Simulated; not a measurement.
# Stack of Ti2CO2 MXene under W2CF2 MXene, upper layer turned by 180° in a perpendicular field, part 2 of 4

Aim: how the stack of Ti2CO2 MXene under W2CF2 MXene, upper layer turned by 180° screens a field along its normal, and what the field does to its bands. A positive field points along +c.

Plane-wave DFT, PBEsol-D3(BJ), built-in PAW (the session's first sound run).

So far. Step 2 (Relaxing the slab): The lattice constant a goes from 3.113 to 3.046 Å.

### Step 3. Atoms held, field 0, start network

A sawtooth potential applies the field, turning back in the middle of the vacuum. With the dipole correction the typed value is the field outside the slab. The induced dipole is small, so the SCF threshold is tight.

The cell differs from the one that the last finished run ended in (c 54.561 → 29.718 Å).

File input.yaml:

```yaml
crystal:
  lattice:
    - [3.0460043905, 0.0, 0.0]
    - [-1.5230021952, 2.6379171822, 0.0]
    - [0.0, 0.0, 29.7183638496]
  atoms:
    - { symbol: O, position: [0.3333333333, 0.6666666667, 0.3028430517] }
    - { symbol: Ti, position: [0.6666666667, 0.3333333333, 0.3324227081] }
    - { symbol: C, position: [0.0, 0.0, 0.3756848926] }
    - { symbol: Ti, position: [0.3333333333, 0.6666666667, 0.4187478399] }
    - { symbol: O, position: [0.6666666667, 0.3333333333, 0.4483960903] }
    - { symbol: F, position: [0.0, 0.0, 0.5246524943] }
    - { symbol: W, position: [0.6666666667, 0.3333333333, 0.5751408277] }
    - { symbol: C, position: [0.3333333333, 0.6666666667, 0.6104460971] }
    - { symbol: W, position: [0.0, 0.0, 0.6456841187] }
    - { symbol: F, position: [0.6666666667, 0.3333333333, 0.6971569483] }
kpoints:
  mp_grid: { grid: [18, 18, 1] }
  band_path:
    path: [[0, 0, 0], [0.5, 0, 0], [0.33333333, 0.33333333, 0], [0, 0, 0]]
    npoints: 16
hamiltonian:
  xc: pbesol
  dispersion: d3bj
scf:
  occupations: { method: fermi_dirac, width: 0.02585 }
  convergence: { dr2_threshold: 1.0e-10 }
efield:
  axis: 3
  dipole_correction: true
  ramp_position: 0.97
  ramp_width: 0.06
  amplitude: 0
output:
  dos: { projected: true, e_range: [-6, 5] }
  bader: true
  write_potential: true
  write_density: true
  volumetric_format: npy
  elf: true
```

The run is started by

```sh
$ dft run input.yaml --threads 8 --pin off --max-ram 12288MiB --backend cpu --events-out ev --progress --plain --runs-dir out
```

Numbers of over 12 decimals in the logs are rounded to 6 here.

The log of the run:

```text
[...]
Crystal: 10 atoms, lattice volume = 238.790 Å³
Basis set: ecut = 420 eV, 4623 PW (Γ)
Bands: 53, of which v1, the nominal top of the filled ones, is band 43 counted from 1 (42 counted from 0)
Symmetry: 6 space group operations
[...]
k-points: 37 of 324 (time reversal used)
[...]
SCF iter   1: F=—  HF=-28682.482865 eV  |F-HF|=—  |Δ(HF+E_count)|=         —  Δρ=1.19e-2  dr2=1.59e0  ethr=1.77e-3  p=0.021 e·Å  D=1.57e-2 V/Å  ΔV_dip=-0.47 eV  dr2_dipole=4.49e-1  V_vac-E_F(+/−)=5.41/5.88 eV  ⟨swp⟩=8.8  Hψ=9540  notcnv=0  defer=11
efield: sawtooth ramp at fractional position 0.9700 (set: `efield.ramp_position`, or a place that a band, a saddle search or an elastic batch's reference lends), width 0.0600; the density the first Hamiltonian is built on has a dipole p = 0.021 e·Å; the dipole correction subtracts the counter field D = 1.57e-2 V/Å, which shifts the + side's vacuum level by -0.47 eV against the − side's; the planar-averaged density in the ramp window peaks in size at 1.9e-5 e/Å³
[...]
SCF iter   2: F=—  HF=-28682.429488 eV  |F-HF|=—  |Δ(HF+E_count)|=   5.34e-2  Δρ=1.02e-2  dr2=5.05e-1  ethr=1.77e-3  p=0.046 e·Å  D=3.50e-2 V/Å  ΔV_dip=-1.04 eV  dr2_dipole=1.17e-1  V_vac-E_F(+/−)=5.37/6.41 eV  ⟨swp⟩=2.0  Hψ=3028  notcnv=0  defer=123
[...]
SCF iter  20: F=-28682.357239 eV  HF=-28682.357239 eV  |F-HF|=4.00e-11  |Δ(HF+E_count)|=  2.91e-11  Δρ=1.16e-7  dr2=5.33e-11  ethr=1.00e-12  p=0.011 e·Å  D=8.58e-3 V/Å  ΔV_dip=-0.25 eV  dr2_dipole=6.54e-12  V_vac-E_F(+/−)=5.17/5.42 eV  ⟨swp⟩=10.4  Hψ=4936  notcnv=0
SCF 1 converged in 20 iterations: F = -28682.357239 eV  dr2 = 5.33e-11
[...]
NSCF: frozen V_eff on 49 k-points
efield: sawtooth ramp at fractional position 0.9700 (kept from the solve that this one continues, or follows in the run), width 0.0600; the density the first Hamiltonian is built on has a dipole p = 0.011 e·Å; the dipole correction subtracts the counter field D = 8.58e-3 V/Å, which shifts the + side's vacuum level by -0.25 eV against the − side's; the planar-averaged density in the ramp window peaks in size at 3.7e-6 e/Å³
[...]
SCF converged after 20 iterations
Free energy (F): -28682.357239 eV
[...]
Internal energy: -28682.345156 eV  (E = F + TS)
E sigma→0 (E₀):  -28682.351197 eV
Entropy (-TS):   -0.012083 eV (-1.208 meV/atom)
Fermi energy:    3.745622 eV
Dipole field:    D = 0.008576 V/Å  (p = 0.011318 e·Å, saw-weighted, corrected)
Work function:   Φ+ = 5.1698 eV   Φ− = 5.4246 eV
Levels:          The Fermi level and band energies are counted from a zero that moves with the ramp; work functions are not
[...]
--- Band table (eV; the first three rows and the last of 37) ---
  k-point 0: bands = [... 39 lower, 1.8585, 2.3836, 3.3731, 3.3731, 3.7492, 3.7492, 3.9963, 3.9963, ... 6 higher]
  k-point 1: bands = [... 39 lower, 1.8753, 2.4417, 2.9643, 3.0968, 3.6389, 3.7479, 4.1832, 4.2773, ... 6 higher]
  k-point 2: bands = [... 39 lower, 1.9336, 2.2347, 2.5559, 2.6802, 3.4240, 3.7717, 4.1950, 4.5711, ... 6 higher]
  k-point 36: bands = [... 39 lower, 0.6881, 1.4541, 1.9162, 1.9531, 4.5279, 4.7052, 4.7930, 4.8428, ... 6 higher]
--- Bader charges: 10 sites ---
  site symbol  charge [e]  shift [e]
     0      O     -1.1253     0.0018
     1     Ti      1.9617     0.0014
     2      C     -1.6763     0.0008
     3     Ti      1.9592     0.0014
     4      O     -1.1254     0.0018
     5      F     -0.7251     0.0006
     6      W      1.5162     0.0020
     7      C     -1.5710     0.0029
     8      W      1.5056     0.0019
     9      F     -0.7196     0.0005
  estimated error of the sums over rays = 7.3e-4 e
```

It took 26 s on 8 threads of AMD EPYC 7B13 (Zen 3), shared host; peak memory 1.3 GiB.

The column dr2 measures how far the density is from self-consistency, as an energy; F and HF (Harris–Foulkes) agree once it is small.

Numbers from this step:

- energy at zero smearing: -28682.3512 eV
- work function, upper face: 5.170 eV
- work function, lower face: 5.425 eV
- dipole along the normal: 0.01132 e·Å
- step between the vacuum levels: -0.2549 eV

Running mean over a fixed 2.5 Å (it still follows the layers) of the planar mean; the ramp of the sawtooth is left out. The electron's electrostatic potential energy less the Fermi level by z:

| z (Å) | electron's electrostatic potential energy less the Fermi level (eV) |
| --- | --- |
| 4 | 5.42 |
| 5 | 5.42 |
| 6 | 5.42 |
| 7 | 5.22 |
| 8 | 1.16 |
| 9 | -5.84 |
| 10 | -9.96 |
| 11 | -9.10 |
| 12 | -10.0 |
| 13 | -7.60 |
| 14 | -2.04 |
| 15 | -0.465 |
| 16 | -8.23 |
| 17 | -14.2 |
| 18 | -17.7 |
| 19 | -15.2 |
| 20 | -10.7 |
| 21 | -1.43 |
| 22 | 3.34 |
| 23 | 5.13 |
| 24 | 5.17 |
| 25 | 5.17 |
| 26 | 5.17 |

The density of states has structure finer than the step of the table below, so its rows give means over 0.2 eV, whole bins alone (the curve runs from -6 to 0.89 eV). Peaks (eV: height): -5.97: 15.9, -5.78: 12.6, -5.59: 16.3, -4.95: 13.8, -4.87: 14.0, -4.73: 11.0, -4.46: 25.9.

Density of states against energy, zero at the Fermi level; means over each step:

| energy (eV) | density of states (states/eV a cell) |
| --- | --- |
| -5.8 | 7.14 |
| -5.6 | 6.32 |
| -5.4 | 4.37 |
| -5.2 | 7.04 |
| -5.0 | 8.97 |
| -4.8 | 8.89 |
| -4.6 | 4.97 |
| -4.4 | 7.57 |
| -4.2 | 2.67 |
| -4.0 | 1.16 |
| -3.8 | 1.77 |
| -3.6 | 2.72 |
| -3.4 | 3.41 |
| -3.2 | 3.54 |
| -3.0 | 3.00 |
| -2.8 | 3.74 |
| -2.6 | 3.33 |
| -2.4 | 3.49 |
| -2.2 | 5.05 |
| -2.0 | 4.03 |
| -1.8 | 2.68 |
| -1.6 | 1.92 |
| -1.4 | 2.69 |
| -1.2 | 2.18 |
| -1.0 | 1.44 |
| -0.8 | 1.17 |
| -0.6 | 1.08 |
| -0.4 | 2.78 |
| -0.2 | 2.31 |
| 0.0 | 3.90 |
| 0.2 | 4.92 |
| 0.4 | 6.53 |
| 0.6 | 5.82 |

Projected DOS per atom over height of the atomic layer and energy from the Fermi level. Layers: O Ti C Ti O F W C W F from below.

Ten even steps from '0' (0.00 states/eV) to '9' (2.91 states/eV), each cell a mean:
```
0101007070
0505003030
0202004040
0000003030
0000002020
0000001010
0010001010
0010001010
0010001010
1151101010
1131101010
0121002020
1131100000
1131100000
0010001010
0000001010
4000401010
7111701000
9323900000
5223600000
5212400000
5212420203
```
Columns: height of the atomic layer (Å) from 9 to 20.7 (not evenly spaced); rows upwards: energy from the Fermi level (eV) from -5.96 to 0.88.

The electronic bands at the labelled points (eV, zero at the Fermi level):

| point | band 40 | band 41 | band 42 | band 43 | band 44 | band 45 | band 46 | band 47 |
| --- | --- | --- | --- | --- | --- | --- | --- | --- |
| Γ | -1.89 | -1.36 | -0.37 | -0.37 | 0.00 | 0.00 | 0.25 | 0.25 |
| halfway | -1.83 | -1.67 | -1.63 | -1.45 | -0.40 | 0.28 | 0.47 | 0.83 |
| M | -2.11 | -1.97 | 0.04 | 0.60 | 0.70 | 0.97 | 1.33 | 1.46 |
| halfway | -2.79 | -2.43 | -0.95 | -0.18 | 0.52 | 0.81 | 1.19 | 1.29 |
| K | -3.06 | -2.29 | -1.83 | -1.79 | 0.78 | 0.96 | 1.05 | 1.10 |
| halfway | -2.91 | -2.49 | -1.79 | -0.41 | 0.11 | 0.29 | 0.41 | 1.22 |
| Γ | -1.89 | -1.36 | -0.37 | -0.37 | 0.00 | 0.00 | 0.25 | 0.25 |

ELF in the ca plane at fractional y = 0.333, with atoms of Ti and O and W and F within 0.2 Å of it. It is the smooth field of the valence electrons, not physical close to the nuclei.

Ten even steps from '0' (0.00) to '9' (0.83), each cell a mean:
```
44325521379972012114663343221588741000000000
65621212798995000148667333213899973100000000
21621113884896100158228423214877983100000000
66622212698994000037776333213899963000000000
33235521258861012113653443221478631000000000
21378732112310045421234653331112100000000000
32588732210000157632346753442100000000000000
11368731113420035421234653331123210000000000
```
Columns run along c (16.0 Å, from fractional 0.32 to 0.86 of the cell), rows up along a (3.0 Å). Atoms in or near the plane, at fractional coordinates: Ti at (0.33, 0.67), O at (0.45, 0.67), W at (0.58, 0.67), F at (0.70, 0.67).

Electrostatic potential energy in the ca plane at fractional y = 0.333, with atoms of Ti and O and W and F within 0.2 Å of it. With pseudopotentials it is smooth inside the atoms' cores, unlike the true potential.

Values in eV, 5 rows by 16 columns, each cell a mean:
```
  9   8   0 -25  -6   3  -6  -5   8   1 -33 -21  -1  -1 -12   8
  9   8  -6 -36 -14   5 -20 -24   8  -3 -44 -33   2  -2 -40   5
  9   8   0 -25  -6   3  -7  -5   8   1 -33 -21  -1  -1 -13   8
  9   9   5  -1   2  -2  -6   6   8   4  -3  -3 -11  -8   5   9
  9   9   5   0   2  -2  -6   6   8   4  -2  -2 -11  -8   5   9
```
Columns run along c (16.0 Å, from fractional 0.22 to 0.76 of the cell; values clipped at the 3rd and 97th percentile), rows up along a (3.0 Å). Atoms in or near the plane, at fractional coordinates: Ti at (0.33, 0.67), O at (0.45, 0.67), W at (0.58, 0.67), F at (0.70, 0.67).

Valence density in the ca plane at fractional y = 0.333, with atoms of Ti and O and W and F within 0.2 Å of it. It is the smooth field of the valence electrons, not physical close to the nuclei.

Values in units of 1e0 e/Å³, 5 rows by 16 columns, each cell a mean:
```
0.1 2.4 1.0 0.2 0.8 1.4 0.1 0.2 2.1 1.8 0.4 0.4 1.9 0.2 0.0 0.0
0.1 6.6 2.8 0.2 1.9 4.2 0.1 0.2 3.8 3.2 0.3 0.6 7.7 0.6 0.0 0.0
0.1 2.5 1.1 0.2 0.8 1.5 0.1 0.1 2.2 1.8 0.4 0.4 2.1 0.2 0.0 0.0
0.3 0.4 0.4 0.5 0.4 0.2 0.1 0.3 0.3 0.6 0.8 0.5 0.1 0.0 0.0 0.0
0.3 0.4 0.4 0.5 0.4 0.2 0.1 0.3 0.3 0.6 0.8 0.6 0.1 0.0 0.0 0.0
```
Columns run along c (16.0 Å, from fractional 0.28 to 0.82 of the cell), rows up along a (3.0 Å). Atoms in or near the plane, at fractional coordinates: Ti at (0.33, 0.67), O at (0.45, 0.67), W at (0.58, 0.67), F at (0.70, 0.67).

The work function of the upper face is 5.17 eV.

### Step 4. Atoms held, field 0.1 V/Å

input.yaml: that of step 3 with these lines changed.

```diff
@@ -30,8 +30,6 @@
   dipole_correction: true
-  ramp_position: 0.97
-  ramp_width: 0.06
-  amplitude: 0
+  ramp_position: 0.9418
+  ramp_width: 0.1113
+  amplitude: 0.1
 output:
-  dos: { projected: true, e_range: [-6, 5] }
-  bader: true
   write_potential: true
@@ -39,2 +37 @@
   volumetric_format: npy
-  elf: true
```

The log of the run:

```text
[...]
Crystal: 10 atoms, lattice volume = 238.790 Å³
Basis set: ecut = 420 eV, 4623 PW (Γ)
Bands: 53, of which v1, the nominal top of the filled ones, is band 43 counted from 1 (42 counted from 0)
Symmetry: 6 space group operations
[...]
k-points: 37 of 324 (time reversal used)
[...]
k-point 0: bands = [... 39 lower, 1.8567, 2.3691, 3.3617, 3.3617, 3.7471, 3.7471, 3.9858, 3.9858, ... 6 higher]
  k-point 1: bands = [... 39 lower, 1.8736, 2.4274, 2.9530, 3.0856, 3.6371, 3.7459, 4.1726, 4.2665, ... 6 higher]
  k-point 2: bands = [... 39 lower, 1.9320, 2.2235, 2.5421, 2.6693, 3.4227, 3.7697, 4.1839, 4.5717, ... 6 higher]
  k-point 36: bands = [... 39 lower, 0.6700, 1.4537, 1.9162, 1.9498, 4.5172, 4.7049, 4.7914, 4.8409, ... 6 higher]
[key lines of the parts left out:]
SCF converged after 20 iterations
Free energy (F): -28682.361127 eV
Fermi energy:    3.743127 eV
Dipole field:    D = 0.050362 V/Å  (p = 0.066460 e·Å, saw-weighted, corrected)
```

Elapsed: 14 s, on 8 threads; peak memory 1.2 GiB; 1.8 min of CPU time.

The dipole is 0.0665 e·Å, 0.0551 e·Å from its value without field.

### Step 5. Atoms held, field -0.1 V/Å

input.yaml: that of step 4 with these lines changed.

```diff
@@ -32,3 +32,3 @@
   ramp_width: 0.1113
-  amplitude: 0.1
+  amplitude: -0.1
 output:
```

The log of the run:

```text
[...]
Crystal: 10 atoms, lattice volume = 238.790 Å³
Basis set: ecut = 420 eV, 4623 PW (Γ)
Bands: 53, of which v1, the nominal top of the filled ones, is band 43 counted from 1 (42 counted from 0)
Symmetry: 6 space group operations
[...]
k-points: 37 of 324 (time reversal used)
[...]
k-point 0: bands = [... 39 lower, 1.8569, 2.3979, 3.3844, 3.3844, 3.7480, 3.7480, 4.0067, 4.0067, ... 6 higher]
  k-point 1: bands = [... 39 lower, 1.8738, 2.4557, 2.9755, 3.1078, 3.6375, 3.7467, 4.1935, 4.2879, ... 6 higher]
  k-point 2: bands = [... 39 lower, 1.9320, 2.2457, 2.5695, 2.6911, 3.4220, 3.7704, 4.2060, 4.5669, ... 6 higher]
  k-point 36: bands = [... 39 lower, 0.7062, 1.4513, 1.9129, 1.9531, 4.5385, 4.7023, 4.7914, 4.8415, ... 6 higher]
[key lines of the parts left out:]
SCF converged after 22 iterations
Free energy (F): -28682.358858 eV
Fermi energy:    3.744809 eV
Dipole field:    D = -0.033092 V/Å  (p = -0.043670 e·Å, saw-weighted, corrected)
```

It took 14 s on 8 threads; peak memory 1.2 GiB; 1.8 min of CPU time.

The dipole is -0.0437 e·Å, -0.0550 e·Å from its value without field.

### Step 6. Single point, field 0.2 V/Å

input.yaml: that of step 5 with these lines changed.

```diff
@@ -32,3 +32,3 @@
   ramp_width: 0.1113
-  amplitude: -0.1
+  amplitude: 0.2
 output:
```

The log of the run:

```text
[...]
Crystal: 10 atoms, lattice volume = 238.790 Å³
Basis set: ecut = 420 eV, 4623 PW (Γ)
Bands: 53, of which v1, the nominal top of the filled ones, is band 43 counted from 1 (42 counted from 0)
Symmetry: 6 space group operations
[...]
k-points: 37 of 324 (time reversal used)
[...]
k-point 0: bands = [... 39 lower, 1.8544, 2.3556, 3.3514, 3.3514, 3.7445, 3.7445, 3.9765, 3.9765, ... 6 higher]
  k-point 1: bands = [... 39 lower, 1.8713, 2.4142, 2.9429, 3.0757, 3.6346, 3.7432, 4.1631, 4.2569, ... 6 higher]
  k-point 2: bands = [... 39 lower, 1.9298, 2.2135, 2.5294, 2.6595, 3.4208, 3.7670, 4.1738, 4.5714, ... 6 higher]
  k-point 36: bands = [... 39 lower, 0.6532, 1.4527, 1.9155, 1.9460, 4.5076, 4.7040, 4.7891, 4.8382, ... 6 higher]
[key lines of the parts left out:]
SCF converged after 19 iterations
Free energy (F): -28682.370534 eV
Fermi energy:    3.739987 eV
Dipole field:    D = 0.092209 V/Å  (p = 0.121683 e·Å, saw-weighted, corrected)
```

Elapsed: 14 s, on 8 threads; peak memory 1.2 GiB.

The dipole is 0.122 e·Å, 0.110 e·Å from its value without field.

### Step 7. Single point, field -0.2 V/Å

input.yaml: that of step 6 with these lines changed.

```diff
@@ -32,3 +32,3 @@
   ramp_width: 0.1113
-  amplitude: 0.2
+  amplitude: -0.2
 output:
```

The log of the run:

```text
[...]
Crystal: 10 atoms, lattice volume = 238.790 Å³
Basis set: ecut = 420 eV, 4623 PW (Γ)
Bands: 53, of which v1, the nominal top of the filled ones, is band 43 counted from 1 (42 counted from 0)
Symmetry: 6 space group operations
[...]
k-points: 37 of 324 (time reversal used)
[...]
k-point 0: bands = [... 39 lower, 1.8522, 2.4154, 3.3992, 3.3992, 3.7436, 3.7436, 4.0206, 4.0206, ... 6 higher]
  k-point 1: bands = [... 39 lower, 1.8691, 2.4731, 2.9902, 3.1224, 3.6329, 3.7423, 4.2069, 4.3021, ... 6 higher]
  k-point 2: bands = [... 39 lower, 1.9272, 2.2602, 2.5864, 2.7055, 3.4170, 3.7660, 4.2204, 4.5592, ... 6 higher]
  k-point 36: bands = [... 39 lower, 0.7280, 1.4454, 1.9065, 1.9500, 4.5527, 4.6964, 4.7866, 4.8371, ... 6 higher]
[key lines of the parts left out:]
SCF converged after 22 iterations
Free energy (F): -28682.365963 eV
Fermi energy:    3.740837 eV
Dipole field:    D = -0.074531 V/Å  (p = -0.098354 e·Å, saw-weighted, corrected)
```

Run time: 15 s. Hardware: 8 threads; peak memory 1.2 GiB; 1.9 min of CPU time.

The dipole is -0.0984 e·Å, -0.110 e·Å from its value without field.

### Step 8. Atoms held, field 0.35 V/Å

input.yaml: that of step 7 with these lines changed.

```diff
@@ -30,6 +30,8 @@
   dipole_correction: true
-  ramp_position: 0.9418
-  ramp_width: 0.1113
-  amplitude: -0.2
+  ramp_position: 0.9221
+  ramp_width: 0.1508
+  amplitude: 0.35
 output:
+  dos: { projected: true, e_range: [-6, 5] }
+  bader: true
   write_potential: true
@@ -37 +39,2 @@
   volumetric_format: npy
+  elf: true
```

The log of the run:

```text
[...]
Crystal: 10 atoms, lattice volume = 238.790 Å³
Basis set: ecut = 420 eV, 4623 PW (Γ)
Bands: 53, of which v1, the nominal top of the filled ones, is band 43 counted from 1 (42 counted from 0)
Symmetry: 6 space group operations
[...]
k-points: 37 of 324 (time reversal used)
[...]
--- Bader charges: 10 sites ---
  site symbol  charge [e]  shift [e]
     0      O     -1.1366     0.0018
     1     Ti      1.9588     0.0014
     2      C     -1.6767     0.0008
     3     Ti      1.9585     0.0014
     4      O     -1.1255     0.0018
     5      F     -0.7250     0.0006
     6      W      1.5158     0.0020
     7      C     -1.5725     0.0029
     8      W      1.5142     0.0020
     9      F     -0.7110     0.0005
  estimated error of the sums over rays = 7.3e-4 e
[key lines of the parts left out:]
SCF converged after 19 iterations
Free energy (F): -28682.395006 eV
Fermi energy:    3.733261 eV
Dipole field:    D = 0.155064 V/Å  (p = 0.204629 e·Å, saw-weighted, corrected)
```

Run time: 28 s. Hardware: 8 threads; peak memory 1.2 GiB; 3.6 min of CPU time.

The dipole is 0.205 e·Å, 0.193 e·Å from its value without field.

(Part 2 of 4 ends here.)

[Logs are printed without paths, hosts, clocks, repeated set-up lines and the standing remarks that a program may print on its own settings, such as how far it seeks lower states.]

[Hosts, paths, dates, database ids (printed as entryN), source tags and the programs' standing remarks are cut or masked in the printed files.]

[Maps of the electrostatic potential energy from the program leave out the sawtooth potential of an applied field or a dipole correction, so their vacuum need not be flat; planar profiles and work functions include it.]

[The density of states shown here was stored with 400 of the rows of the run's finer table, so its peaks can read low, often by over a quarter, or be missed, and its means over a window can be off by a tenth or more.]
